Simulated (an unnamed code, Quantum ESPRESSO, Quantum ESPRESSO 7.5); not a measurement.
# 1 layers of hexagonal BN between Cu(111) leads, 2.3 Å off each face: ballistic transmission

How well does the junction conduct in the ballistic limit? It is: 1 layers of hexagonal BN between Cu(111) leads, 2.3 Å off each face.

Calculated with Quantum ESPRESSO 7.5; plane-wave DFT, PBE, GBRV ultrasoft pseudopotentials (cross-check by the unnamed code with PAW datasets).

**1. Set-up**

The cell holds 15 atoms: 13 Cu, 1 B and 1 N. Cell: a = 2.574 Å, b = 2.574 Å, c = 29.819 Å, α = 90.0°, β = 90.0°, γ = 60.0°. It derives from BN. Regions: left lead, 6 atoms (6 Cu); channel, 3 atoms (1 B, 1 N and 1 Cu); right lead, 6 atoms (6 Cu). The structure is stacked along c, and the current runs across the ab planes.

This run has no spin polarisation although its electron count is odd. A spin-polarised state was not tried and may lie lower.

**2. SCF with pw.x**

One periodic cell holds a stretch of lead, the junction and more lead; the atoms stay as built.

The input, scf.in:

```
&control
  prefix = 'scf'
  outdir = './out'
  pseudo_dir = './pseudo'
  calculation = 'scf'
  tprnfor = .true.
/
&system
  ibrav = 0
  nat = 15
  ntyp = 3
  ecutwfc = 40
  ecutrho = 200
  occupations = 'smearing'
  smearing = 'mv'
  degauss = 0.01
/
&electrons
  conv_thr = 1e-07
  mixing_beta = 0.25
  electron_maxstep = 120
  mixing_mode = 'local-TF'
/
ATOMIC_SPECIES
  Cu  63.5460  cu_pbe_v1.2.uspp.F.UPF
  B   10.8100  b_pbe_v1.4.uspp.F.UPF
  N   14.0070  n_pbe_v1.2.uspp.F.UPF
CELL_PARAMETERS angstrom
  2.57386868351903 0.00000000000000 0.00000000000000
  1.28693434175952 2.22903566593269 0.00000000000000
  0.00000000000000 0.00000000000000 29.81865975820286
ATOMIC_POSITIONS crystal
  Cu  0.000000000000 0.000000000000 0.000000000000
  Cu  0.333333333000 0.333333333000 0.070477848330
  Cu  0.666666667000 0.666666667000 0.140955696661
  Cu  0.000000000000 0.000000000000 0.211433544991
  Cu  0.333333333000 0.333333333000 0.281911393321
  Cu  0.666666667000 0.666666667000 0.352389241651
  B   0.666666667000 0.666666667000 0.429522151670
  N   0.000000000000 0.000000000000 0.429522151670
  Cu  0.666666667000 0.666666667000 0.506655061688
  Cu  0.000000000000 0.000000000000 0.577132910018
  Cu  0.333333333000 0.333333333000 0.647610758349
  Cu  0.666666667000 0.666666667000 0.718088606679
  Cu  0.000000000000 0.000000000000 0.788566455009
  Cu  0.333333333000 0.333333333000 0.859044303339
  Cu  0.666666667000 0.666666667000 0.929522151670
K_POINTS automatic
  11 11 1 0 0 0
```

Command:

```
$ OMP_NUM_THREADS=1 mpirun -n 4 pw.x -nk 4 -in scf.in > scf.out
```

Log:

```text
Program PWSCF v.7.5 starts
[citation notice left out]

     Parallel version (MPI & OpenMP), running on       4 processor cores
     Number of MPI processes:                 4
     Threads/MPI process:                     1

     MPI processes distributed on     1 nodes
[...]
Current dimensions of program PWSCF are:
     Max number of different atomic species (ntypx) = 10
     Max number of k-points (npk) =  40000
     Max angular momentum in pseudopotentials (lmaxx) =  4
     Message from routine setup:
     using ibrav=0 with symmetry is DISCOURAGED, use correct ibrav instead

     K-points division:     npool     =       4
     Subspace diagonalization in iterative solution of the eigenvalue problem:
     a serial algorithm will be used

     G-vector sticks info
     --------------------
     sticks:   dense  smooth     PW     G-vecs:    dense   smooth      PW
     Sum         313     253     85                54769    39359    7547

     Using Slab Decomposition

     bravais-lattice index     =            0
     lattice parameter (alat)  =       4.8639  a.u.
     unit-cell volume          =    1154.4845 (a.u.)^3
     number of atoms/cell      =           15
     number of atomic types    =            3
     number of electrons       =       255.00
     number of Kohn-Sham states=          154
     kinetic-energy cutoff     =      40.0000  Ry
     charge density cutoff     =     200.0000  Ry
     scf convergence threshold =      1.0E-07
     mixing beta               =       0.2500
     number of iterations used =            8  local-TF  mixing
     Exchange-correlation= SLA  PW   PBE  PBE
                           (   1   4   3   4   0   0   0)

     celldm(1)=   4.863907  celldm(2)=   0.000000  celldm(3)=   0.000000
     celldm(4)=   0.000000  celldm(5)=   0.000000  celldm(6)=   0.000000

     crystal axes: (cart. coord. in units of alat)
               a(1) = (   1.000000   0.000000   0.000000 )
               a(2) = (   0.500000   0.866025   0.000000 )
               a(3) = (   0.000000   0.000000  11.585152 )

     reciprocal axes: (cart. coord. in units 2 pi/alat)
               b(1) = (  1.000000 -0.577350  0.000000 )
               b(2) = (  0.000000  1.154701  0.000000 )
               b(3) = (  0.000000  0.000000  0.086317 )

     PseudoPot. # 1 for Cu read from file:
     ./pseudo/cu_pbe_v1.2.uspp.F.UPF
     Pseudo is Ultrasoft + core correction, Zval = 19.0
     Generated by new atomic code, or converted to UPF format
     Using radial grid of  867 points,  6 beta functions with:
                l(1) =   0
                l(2) =   0
                l(3) =   1
                l(4) =   1
                l(5) =   2
                l(6) =   2
     Q(r) pseudized with  8 coefficients,  rinner =    1.150   1.150   1.150
                                                       1.150   1.150

     PseudoPot. # 2 for B  read from file:
     ./pseudo/b_pbe_v1.4.uspp.F.UPF
     Pseudo is Ultrasoft + core correction, Zval =  3.0
     Generated by new atomic code, or converted to UPF format
     Using radial grid of  781 points,  4 beta functions with:
                l(1) =   0
                l(2) =   0
                l(3) =   1
                l(4) =   1
     Q(r) pseudized with  8 coefficients,  rinner =    1.100   1.100   1.100

     PseudoPot. # 3 for N  read from file:
     ./pseudo/n_pbe_v1.2.uspp.F.UPF
     Pseudo is Ultrasoft + core correction, Zval =  5.0
     Generated by new atomic code, or converted to UPF format
     Using radial grid of  729 points,  4 beta functions with:
                l(1) =   0
                l(2) =   0
                l(3) =   1
                l(4) =   1
     Q(r) pseudized with  8 coefficients,  rinner =    0.900   0.900   0.900

     atomic species   valence    mass     pseudopotential
     Cu               19.00    63.54600     Cu( 1.00)
     B                 3.00    10.81000     B ( 1.00)
     N                 5.00    14.00700     N ( 1.00)

      6 Sym. Ops. (no inversion) found

   Cartesian axes

     site n.     atom                  positions (alat units)
         1        Cu     tau(   1) = (   0.0000000   0.0000000   0.0000000  )
         2        Cu     tau(   2) = (   0.5000000   0.2886751   0.8164966  )
         3        Cu     tau(   3) = (   1.0000000   0.5773503   1.6329932  )
         4        Cu     tau(   4) = (   0.0000000   0.0000000   2.4494897  )
         5        Cu     tau(   5) = (   0.5000000   0.2886751   3.2659863  )
         6        Cu     tau(   6) = (   1.0000000   0.5773503   4.0824829  )
         7        B      tau(   7) = (   1.0000000   0.5773503   4.9760794  )
         8        N      tau(   8) = (   0.0000000   0.0000000   4.9760794  )
         9        Cu     tau(   9) = (   1.0000000   0.5773503   5.8696759  )
        10        Cu     tau(  10) = (   0.0000000   0.0000000   6.6861724  )
        11        Cu     tau(  11) = (   0.5000000   0.2886751   7.5026690  )
        12        Cu     tau(  12) = (   1.0000000   0.5773503   8.3191656  )
        13        Cu     tau(  13) = (   0.0000000   0.0000000   9.1356622  )
        14        Cu     tau(  14) = (   0.5000000   0.2886751   9.9521588  )
        15        Cu     tau(  15) = (   1.0000000   0.5773503  10.7686554  )

     number of k points=    16  Marzari-Vanderbilt smearing, width (Ry)=  0.0100
                       cart. coord. in units 2pi/alat
        k(    1) = (   0.0000000   0.0000000   0.0000000), wk =   0.0165289
        k(    2) = (   0.0000000   0.1049728   0.0000000), wk =   0.0991736
        k(    3) = (   0.0000000   0.2099456   0.0000000), wk =   0.0991736
        k(    4) = (   0.0000000   0.3149183   0.0000000), wk =   0.0991736
        k(    5) = (   0.0000000   0.4198911   0.0000000), wk =   0.0991736
        k(    6) = (   0.0000000   0.5248639   0.0000000), wk =   0.0991736
        k(    7) = (   0.0909091   0.1574592   0.0000000), wk =   0.0991736
        k(    8) = (   0.0909091   0.2624319   0.0000000), wk =   0.1983471
        k(    9) = (   0.0909091   0.3674047   0.0000000), wk =   0.1983471
        k(   10) = (   0.0909091   0.4723775   0.0000000), wk =   0.1983471
[...]
k(   16) = (   0.2727273  -0.5773503   0.0000000), wk =   0.0991736

     Dense  grid:    54769 G-vectors     FFT dimensions: (  24,  24, 256)

     Smooth grid:    39359 G-vectors     FFT dimensions: (  20,  20, 240)

     Estimated max dynamical RAM per process >     190.76 MB

     Estimated total dynamical RAM >     722.92 MB

     Check: negative core charge=   -0.000001

[...]
-54.5968 -54.5952 -54.5877 -54.5829 -54.5772 -54.5736 -54.5691 -54.5674
   -54.5654 -54.5625 -54.5594 -54.5565 -54.5533 -54.5508 -54.5483 -54.5465
   -54.5463 -54.5427 -54.5418 -54.5401 -54.5369 -54.5342 -54.5322 -54.5294
   -54.5282 -54.5282 -54.5234 -54.5233  -4.8920   6.0298   7.1182   7.2932
     7.4428   7.8983   8.0161   8.2571   8.8062   9.1264   9.4614   9.8254
    10.0937  10.5647  10.6664  10.8130  10.8710  11.7118  11.7304  11.7962
    11.8561  11.8882  11.9133  11.9221  11.9773  11.9895  12.0572  12.0687
    12.1180  12.1342  12.1676  12.1871  12.2404  12.3212  12.3335  12.4027
    12.4324  12.4757  12.5025  12.5083  12.5234  12.5311  12.5529  12.5573
    12.5915  12.6154  12.6441  12.6488  12.6798  12.6999  12.7028  12.7250
    12.7474  12.7884  12.8068  12.8395  12.8436  12.8583  12.8924  12.9277
    13.0095  13.0161  13.0829  13.1548  13.1606  13.2312  13.2374  13.2892
    13.3455  13.3772  13.4235  13.5202  13.6118  13.6901  13.6958  13.7519
    13.8494  14.2173  14.7930  15.1516  16.2115  16.6762  17.9769  19.8453
    21.0080  21.9644  22.6102  22.6824  24.8579  24.8978  25.1737  26.4661
    27.9486  28.6159  28.7116  28.9016  29.1700  29.3840  29.6487  30.0485
    30.6965  31.0722

          k = 0.0000 0.3149 0.0000 (  4918 PWs)   bands (ev):

   -97.4360 -97.4172 -97.2334 -97.2076 -97.2022 -97.1932 -97.1829 -97.1786
   -97.1748 -97.1743 -97.1722 -97.1711 -97.1673 -54.8912 -54.8696 -54.8090
   -54.7933 -54.7762 -54.7603 -54.6378 -54.6284 -54.6163 -54.6079 -54.6050
   -54.6023 -54.6004 -54.5964 -54.5940 -54.5894 -54.5862 -54.5821 -54.5802
   -54.5758 -54.5748 -54.5732 -54.5678 -54.5675 -54.5643 -54.5586 -54.5584
   -54.5525 -54.5514 -54.5476 -54.5466 -54.5428 -54.5398 -54.5373 -54.5344
   -54.5327 -54.5319 -54.5279 -54.5272  -4.1953   6.2026   7.0518   8.3044
     8.4455   8.5990   8.7387   8.9512   9.1925   9.6804   9.9551  10.4132
    10.6808  10.9039  11.0837  11.1667  11.2589  11.4017  11.4186  11.4664
    11.5215  11.6077  11.6839  11.8056  11.8721  11.8913  11.9367  11.9687
    12.0323  12.0595  12.1114  12.1230  12.1952  12.2875  12.3230  12.4111
    12.4545  12.4911  12.4992  12.5112  12.5205  12.5615  12.5645  12.5836
    12.6367  12.6767  12.7262  12.7301  12.8102  12.8852  12.9291  12.9536
    12.9899  13.0147  13.0333  13.0845  13.0935  13.1426  13.1469  13.1836
    13.2018  13.2090  13.2476  13.2480  13.2951  13.3435  13.3897  13.3921
    13.4316  13.4688  13.5381  13.5398  13.6291  13.7144  13.7734  14.0085
    14.3034  14.8455  15.6174  16.1632  17.3087  17.9944  18.5951  20.5252
    20.7137  21.8086  22.7524  23.3124  24.3723  24.7661  25.0704  25.2915
    25.5458  25.7333  26.1962  26.2870  26.8203  27.4223  27.5078  27.6242
    28.4590  28.7332

          k = 0.0000 0.4199 0.0000 (  4940 PWs)   bands (ev):

   -97.4338 -97.4151 -97.2312 -97.2053 -97.2001 -97.1911 -97.1802 -97.1758
   -97.1724 -97.1722 -97.1709 -97.1689 -97.1660 -54.8886 -54.8670 -54.8286
   -54.8128 -54.7812 -54.7653 -54.6555 -54.6330 -54.6287 -54.6206 -54.6127
   -54.6103 -54.6073 -54.6052 -54.6037 -54.6000 -54.5977 -54.5959 -54.5923
   -54.5884 -54.5810 -54.5800 -54.5757 -54.5728 -54.5690 -54.5635 -54.5610
   -54.5580 -54.5549 -54.5529 -54.5504 -54.5482 -54.5446 -54.5421 -54.5390
   -54.5369 -54.5362 -54.5321 -54.5314  -3.3584   4.4379   8.1677   8.3039
     9.6229   9.6837   9.8096   9.9572  10.1187  10.3067  10.4464  10.5933
    10.7739  10.9077  11.0334  11.1293  11.1621  11.1874  11.2476  11.2743
    11.3086  11.3957  11.4743  11.6367  11.7426  11.9350  12.0330  12.1194
    12.1709  12.2690  12.2845  12.3242  12.3735  12.4030  12.4095  12.4109
    12.4240  12.4480  12.4831  12.5680  12.5782  12.6236  12.6744  12.7617
    12.7996  12.9013  12.9334  12.9827  13.0775  13.1940  13.2395  13.2799
    13.3188  13.3699  13.4201  13.4369  13.4820  13.5024  13.5024  13.5178
    13.5234  13.5424  13.5666  13.5792  13.5997  13.5998  13.6239  13.6368
    13.6618  13.6804  13.7378  13.7409  13.7788  13.8003  13.8445  14.4828
    15.0169  15.7157  16.4385  17.1711  17.6939  18.7796  19.4528  20.2961
    20.7989  20.9437  21.1460  21.4871  21.9717  22.3211  22.9426  23.2844
    23.5585  23.9301  24.4303  24.6119  25.2747  25.5540  26.1816  26.8291
    27.5090  27.6661

          k = 0.0000 0.5249 0.0000 (  4926 PWs)   bands (ev):

   -97.4326 -97.4138 -97.2298 -97.2040 -97.1988 -97.1899 -97.1787 -97.1740
   -97.1712 -97.1706 -97.1703 -97.1675 -97.1654 -54.8871 -54.8655 -54.8402
   -54.8244 -54.7841 -54.7682 -54.6666 -54.6406 -54.6397 -54.6299 -54.6210
   -54.6149 -54.6140 -54.6119 -54.6103 -54.6082 -54.6067 -54.6058 -54.6004
   -54.5908 -54.5831 -54.5780 -54.5757 -54.5715 -54.5664 -54.5657 -54.5613
   -54.5594 -54.5571 -54.5560 -54.5550 -54.5514 -54.5488 -54.5449 -54.5418
   -54.5394 -54.5393 -54.5345 -54.5342  -2.6807   3.2612   7.8597   9.3851
    10.2976  10.3455  10.4431  10.5357  10.5593  10.5780  10.6265  10.6767
    10.7181  10.8103  10.8692  10.9859  11.0251  11.0483  11.0744  11.1212
    11.1672  11.2946  11.3818  11.5751  11.7141  11.8630  12.0426  12.1302
    12.2513  12.2898  12.3286  12.3439  12.3558  12.3689  12.3796  12.4217
    12.4907  12.5260  12.5690  12.6310  12.7816  12.8101  12.8883  12.9238
    13.0564  13.0992  13.1745  13.2512  13.3831  13.4057  13.5050  13.5271
    13.5523  13.5598  13.6352  13.6393  13.6844  13.6938  13.7057  13.7160
    13.7270  13.7367  13.7511  13.7621  13.7802  13.7887  13.7926  13.8218
    13.8572  14.0884  14.3901  14.7413  14.9727  15.1876  15.3631  15.5389
    15.7635  16.4138  16.5152  17.2540  17.3274  17.6852  17.7563  19.1648
    19.3183  19.5098  19.9102  20.1426  20.8652  21.4737  22.1073  22.4639
    22.6728  23.0361  23.5236  23.7377  24.4170  24.7619  25.2628  25.8731
    26.5903  26.9925

[...]
the Fermi energy is    15.3614 ev

!    total energy              =   -5275.76351942 Ry
     estimated scf accuracy    <       0.00000006 Ry
     smearing contrib. (-TS)   =      -0.00070812 Ry
     internal energy E=F+TS    =   -5275.76281130 Ry

     The total energy is F=E-TS. E is the sum of the following terms:
     one-electron contribution =   -4602.86524241 Ry
     hartree contribution      =    2450.08815310 Ry
     xc contribution           =    -512.93271256 Ry
     ewald contribution        =   -2610.05300944 Ry

     convergence has been achieved in  21 iterations

     Forces acting on atoms (cartesian axes, Ry/au):

     atom    1 type  1   force =     0.00000000    0.00000000   -0.00014755
     atom    2 type  1   force =     0.00000000    0.00000000   -0.00012546
     atom    3 type  1   force =     0.00000000    0.00000000    0.00043522
     atom    4 type  1   force =     0.00000000    0.00000000    0.00066223
     atom    5 type  1   force =     0.00000000    0.00000000    0.00152869
     atom    6 type  1   force =     0.00000000    0.00000000   -0.03893851
     atom    7 type  2   force =     0.00000000    0.00000000   -0.00160428
     atom    8 type  3   force =     0.00000000    0.00000000    0.00068786
     atom    9 type  1   force =     0.00000000    0.00000000    0.03852701
     atom   10 type  1   force =     0.00000000    0.00000000   -0.00172501
     atom   11 type  1   force =     0.00000000    0.00000000   -0.00011644
     atom   12 type  1   force =     0.00000000    0.00000000   -0.00011745
     atom   13 type  1   force =     0.00000000    0.00000000    0.00053375
     atom   14 type  1   force =     0.00000000    0.00000000    0.00029416
     atom   15 type  1   force =     0.00000000    0.00000000    0.00010577

     Total force =     0.054863     Total SCF correction =     0.002751

[...]
=------------------------------------------------------------------------------=
   JOB DONE.
=------------------------------------------------------------------------------=
```

It took 2.6 min on 4 MPI ranks of Arm Neoverse V2, shared host; peak memory 0.88 GiB; 10 min of CPU time.

Numbers from this step:

- free energy: -71780.4194 eV
- Fermi energy: 15.36 eV

The program's own clock; routines nest. Time by routine:

```tsv
routine	wall time (s)	calls
PWSCF	153	1
electrons	149	1
c_bands	134.5	21
cegterg	122.7	84
h_psi	47.3	415
fftw	23.22	73990
vloc_psi	22.75	415
calbec	17.76	515
add_vuspsi	11.98	415
s_psi	11.96	415
h_psi:calbec	11.87	415
sum_band	11.57	21
cdiaghg	10.49	411
init_run	2.58	1
```

The run needed 21 iterations to bring the estimated error under 1e-07 Ry; the largest force on any atom, held or free, is 1.00 eV/Å.

(Part 1 of 4 ends here.)

[Logs are printed without paths, hosts, clocks, repeated set-up lines and the standing remarks that a program may print on its own settings, such as how far it seeks lower states.]

[Hosts, paths, dates, database ids (printed as entryN), source tags and the programs' standing remarks are cut or masked in the printed files.]

[Maps of the electrostatic potential energy from the unnamed code leave out the sawtooth potential of an applied field or a dipole correction, so their vacuum need not be flat; planar profiles and work functions include it.]
